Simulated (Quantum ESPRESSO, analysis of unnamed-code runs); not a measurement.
Entries from a set of simulations; values are calculated unless marked as measured. Some values are withheld and marked by numbers in brackets.

**Vibrations at B_C-B_C in C (Fd-3m) from displaced atoms (Quantum ESPRESSO)**

The cell holds 64 atoms: 62 C and 2 B. Its edges and angles: a = 7.142 Å, b = 7.142 Å, c = 7.142 Å, α = 90.0°, β = 90.0°, γ = 90.0°. It derives from C. Nearest the centre at fractional (0.438, 0.438, 0.562): B57 at 0.94 Å, B16 at 0.94 Å, C61 at 1.97 Å, C38 at 1.97 Å, C42 at 1.97 Å, C23 at 1.97 Å, C27 at 1.97 Å, C12 at 1.98 Å.

```
method               : Quantum ESPRESSO plane-wave DFT, PBE, GBRV 1.5 PBE potentials; relaxation of all atoms of a defect supercell at fixed charge in a uniform background (and 2 further levels or steps)
program              : Quantum ESPRESSO 7.5 and analysis of the unnamed code runs 0.2.0
settings of one run  : cutoff 612.256 eV, 135 bands, potential files C: c_pbe_v1.2.uspp.F.UPF, B: b_pbe_v1.4.uspp.F.UPF, valence C: 4.0, B: 3.0 e, potential kinds C: us, B: us
cost                 : 49 runs, 8.1 min in all on 4 MPI ranks of Arm Neoverse V1, shared host (the runs of this entry)
notes                : Limits: harmonic modes at zero temperature, one cell at the zone centre, and PBE’s own bond lengths, which move frequencies by a few per cent; hydrogen in a bridge or a short hydrogen bond is strongly anharmonic, and modes on the outer displaced atoms depend on the cut.
atoms displaced      : 8
highest modes        : [1]
highest mode lies on : 2 B atoms, share 0.52
```

Fill in the bracketed values.

[1] highest modes (BC31 (B_C-B_C)): 1299 (2 modes), 1245 (2 modes), 1093, 1089 cm⁻¹. The highest mode lies at 1299 cm⁻¹, with a share of 0.52 on 2 B atoms.

[Logs are printed without paths, hosts, clocks, repeated set-up lines and the standing remarks that a program may print on its own settings, such as how far it seeks lower states.]

[Hosts, paths, dates, database ids (printed as entryN), source tags and the programs' standing remarks are cut or masked in the printed files.]
